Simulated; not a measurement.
# 2H-LaI2 monolayer in a perpendicular field, part 3 of 3

Aim: how the 2H-LaI2 monolayer screens a field along its normal, and what the field does to its bands. A positive field points along +c.

Plane-wave DFT, PBE-D3(BJ), built-in PAW.

So far, gap along the path (eV): step 3 (atoms held, field 0) 0.359; step 4 (field 0.1 V/Å) 0.359.

**5. Atoms held, field -0.1 V/Å**

Input file input.yaml:

```yaml
crystal:
  lattice:
    - [4.2468110401, 0.0, 0.0]
    - [-2.12340552, 3.6778462458, 0.0]
    - [0.0, 0.0, 22.252927712]
  atoms:
    - { symbol: I, position: [0.3333333333, 0.6666666667, 0.4044411646], spin: 0.01 }
    - { symbol: La, position: [0.0, 0.0, 0.5], spin: 0.38 }
    - { symbol: I, position: [0.3333333333, 0.6666666667, 0.5955588354], spin: 0.01 }
magnetization:
  spin_polarized: true
kpoints:
  mp_grid: { grid: [12, 12, 1] }
  band_path:
    path: [[0, 0, 0], [0.5, 0, 0], [0.33333333, 0.33333333, 0], [0, 0, 0]]
    npoints: 16
hamiltonian:
  xc: pbe
  dispersion: d3bj
scf:
  occupations: { method: fermi_dirac, width: 0.02585 }
  convergence: { dr2_threshold: 1.0e-10 }
efield:
  axis: 3
  dipole_correction: true
  ramp_position: 0.97
  ramp_width: 0.06
  amplitude: -0.1
output:
  write_potential: true
  write_density: true
  volumetric_format: npy
```

On the command line:

```
dft run input.yaml --threads 4 --pin off --max-ram 6144MiB --backend cpu --events-out ev --progress --plain --runs-dir out
```

Numbers of over 12 decimals in the logs are rounded to 6 here.

Log:

```text
[...]
Crystal: 3 atoms, lattice volume = 347.571 Å³
Basis set: ecut = 420 eV, 6765 PW (Γ)
Bands: 28, of which v1, the nominal top of the filled ones, is band 23 counted from 1 (22 counted from 0)
Symmetry: 6 space group operations
k-points: 19 of 144 (time reversal used)
[...]
Starting moments: Σ|m| = 0.4 μB on 3 of 3 sites
[...]
k-point 1 ↑: bands = [... 19 lower, -2.6686, -2.5864, -2.5805, 0.1934, 1.0769, 1.3742, 1.3743, 1.5257, ... 1 higher]
  k-point 2 ↑: bands = [... 19 lower, -2.7347, -2.7325, -2.6473, 0.0838, 1.1437, 1.3388, 1.4174, 1.4781, ... 1 higher]
  k-point 18 ↓: bands = [... 19 lower, -3.5750, -3.3085, -3.1961, 1.3237, 1.4380, 1.4978, 1.5532, 1.6717, ... 1 higher]
[key lines of the parts left out:]
SCF converged after 13 iterations
Magnetization: 0.9999 μB (23.0000 up, 22.0000 down)
Free energy (F): -21280.947597 eV
Fermi energy:    0.510741 eV
Dipole field:    D = -0.027513 V/Å  (p = -0.052847 e·Å, saw-weighted, corrected)
```

Wall time 20 s (4 threads of Intel Xeon Platinum 8488C (Sapphire Rapids), shared host); peak memory 0.92 GiB; 75 s of CPU time.

The dipole is -0.0528 e·Å, and the gap 0.359 eV.

**6. Response, atoms held**

This step: plane-wave DFT, PBE-D3(BJ), built-in PAW; response to a field along the normal, atoms held.

The dipoles give the slope, and the difference of two potentials shows where the field is screened.

This step gave:

- equivalent conductor thickness p/(ε₀AE): 6.122 Å
- distance between the outer atoms: 4.253 Å

Dipole of the cell against applied field:

```
applied field (V/Å)  dipole of the cell (e·Å)
            -0.1000                   -0.0528
             0.0000                    3.2e-6
             0.1000                    0.0528
```

The total moment stays at 1.000 μB for applied field from -0.1 to 0.1 V/Å.

Local field over the applied field, running mean. From the potentials at -0.1 and 0.1 V/Å; running mean over 2.5 Å. The local field over applied field by z:

z (Å), local field over applied field and a bar from the least value:
```
      4.5      0.998 ##############################
      5.0      0.995 ##############################
      5.5      0.986 ##############################
      6.0      0.961 #############################
      6.5      0.901 ###########################
      7.0      0.787 #######################
      7.5      0.630 ##################
      8.0      0.458 ############
      8.5      0.297 ######
      9.0      0.177 ##
      9.5      0.121 
     10.0      0.107 
     10.5      0.116 
     11.0      0.128 #
     11.5      0.124 #
     12.0      0.109 
     12.5      0.111 
     13.0      0.141 #
     13.5      0.228 ####
     14.0      0.374 #########
     14.5      0.544 ###############
     15.0      0.711 ####################
     15.5      0.850 #########################
     16.0      0.937 ############################
     16.5      0.976 #############################
     17.0      0.992 ##############################
     17.5      0.997 ##############################
     18.0      0.999 ##############################
```

Electrons, planar mean, per unit field. Induced electron density against z:

```
z (Å)  induced electron density (e/Å³ per V/Å)
  4.5                                   6.6e-6
  5.0                                   2.0e-5
  5.5                                   6.1e-5
  6.0                                   1.8e-4
  6.5                                   5.0e-4
  7.0                                  0.00128
  7.5                                  0.00266
  8.0                                  0.00331
  8.5                                  0.00154
  9.0                                   7.4e-4
  9.5                                   6.9e-5
 10.0                                  -7.3e-4
 10.5                                  -2.4e-4
 11.0                                   3.7e-4
 11.5                                  -3.4e-4
 12.0                                   6.7e-4
 12.5                                   2.9e-4
 13.0                                  -1.2e-4
 13.5                                 -0.00128
 14.0                                 -0.00246
 14.5                                 -0.00327
 15.0                                 -0.00193
 15.5                                  -8.2e-4
 16.0                                  -3.0e-4
 16.5                                  -1.1e-4
 17.0                                  -3.5e-5
 17.5                                  -1.1e-5
 18.0                                  -3.8e-6
```

By hand: between -0.1 and 0.1 V/Å the dipole changes by 0.1057 e·Å, a slope of 0.5285 e·Å²/V. A perfect conductor of thickness t has p = ε₀AEt, so t = 180.95 × 0.5285 / 15.619 = 6.12 Å (e/ε₀ = 180.95 V·Å, A in Å²).

The induced dipole is that of a conductor 6.12 Å thick.

**7. Results**

```
gap without field                          : 0.359 eV
ionisation energy, upper face              : 3.91 eV
electron affinity, upper face              : 3.56 eV
equivalent conductor thickness, atoms held : 6.12 Å
```

The induced dipole equals that of a perfect conductor 6.12 Å thick, while the outer atoms lie 4.25 Å apart; an out-of-plane ε follows only once a thickness t is chosen, by 1 − 1/ε = 6.12 Å / t. The gap stays within 0.01 eV of 0.36 eV over the fields run, up to 0.1 V/Å in size. Semilocal functionals give gaps that are too small, and excitons are not included. The magnetic order is the one reached from the typed start; other orders were not compared. Spin-orbit coupling is left out, which matters for the bands of elements this heavy.

[Logs are printed without paths, hosts, clocks, repeated set-up lines and the standing remarks that a program may print on its own settings, such as how far it seeks lower states.]

[Hosts, paths, dates, database ids (printed as entryN), source tags and the programs' standing remarks are cut or masked in the printed files.]

[Maps of the electrostatic potential energy from the program leave out the sawtooth potential of an applied field or a dipole correction, so their vacuum need not be flat; planar profiles and work functions include it.]
